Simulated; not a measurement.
# ZrSe2 monolayer (2H): optical mode 5 A1' to A1 against strain, fitted and tested on a withheld row

System: ZrSe2 monolayer (2H), 1 Zr and 2 Se in the cell. From the study “ZrSe2 monolayer (2H) under uniaxial strain along a, the zigzag direction, with the width clamped”.

Method: DFT LDA, scalar-relativistic, plane waves, PAW; PAW set soft_1. Settings shared by all rows: cutoff 420 eV, 9×9×1 k-mesh. The width is clamped, so the contraction across the strain that a free sheet shows is left out. These are harmonic frequencies at zero temperature: anharmonic shifts, linewidths and thermal expansion are left out. The starting cell was built on a prototype and not taken from a measurement. The PAW files were made for PBE; the program adapts parts of them to the functional of the run, but their partial waves stay those of PBE, an approximation that was not tested in this session. Only the zone centre was solved, so an instability at another wavevector cannot show here. In a sheet the LO-TO splitting vanishes at the zone centre, so no such term is missing here.

Optical modes are counted from below at rest and tracked from member to member by their patterns, and modes that stay within 0.3 cm⁻¹ of each other stand once; the cell is clamped and the atoms are relaxed.

Results; the value marked ? is withheld:

```
strain (%)  optical mode 5 A1' to A1 (cm⁻¹)
        -3                           219.23
        -2                                ?
        -1                           217.92
         0                           217.26
         1                           216.62
         2                           216.01
         3                           215.44
         4                           214.93
         5                           214.49
```

Fit the rows given and predict the optical mode 5 A1' to A1 at strain = -2 %.

**Law.** A mode that keeps its pattern shifts smoothly with strain, linearly at first; a cubic holds the slope and its change. In symbols, ω = c0 + c1 x + c2 x² + c3 x³, x in %, with optical mode 5 A1' to A1 in cm⁻¹.

**Fit.** Least squares on 8 rows gives c0 = 217.261, c1 = -0.65184, c2 = 0.0082331 and c3 = 0.0022554.

| strain (%) | computed | fit | computed − fit |
| --- | --- | --- | --- |
| -3 | 219.23 | 219.230 | 0.000 |
| -1 | 217.92 | 217.919 | 0.001 |
| 0 | 217.26 | 217.261 | -0.001 |
| 1 | 216.62 | 216.620 | 0.000 |
| 2 | 216.01 | 216.008 | 0.002 |
| 3 | 215.44 | 215.440 | 0.000 |
| 4 | 214.93 | 214.930 | 0.000 |
| 5 | 214.49 | 214.490 | 0.000 |

At zero strain the mode shifts by -0.652 cm⁻¹, or -0.3 %, for each percent of strain.

**Prediction.** At strain = -2 % the law predicts 218.580 cm⁻¹. The computed value is 218.58 cm⁻¹, within one unit of its last digit of the prediction. The row lies between fitted rows, so this is an interpolation. The miss is of the size of the rounding of the printed values.

Measured cost of this study's runs, whether or not they are used above (LDA, ZrSe2, 3 atoms, k-mesh 9×9×1, cutoff 420 eV), all on 4 threads of Arm Neoverse V1, shared host:

| run | runs | wall time |
| --- | --- | --- |
| cell relaxation | 2 | 18 to 24 s each |
| DFPT phonons | 9 | 65 to 94 s each |
| relaxation of atoms | 8 | 27 to 30 s each |

[Logs are printed without paths, hosts, clocks, repeated set-up lines and the standing remarks that a program may print on its own settings, such as how far it seeks lower states.]

[Hosts, paths, dates, database ids (printed as entryN), source tags and the programs' standing remarks are cut or masked in the printed files.]
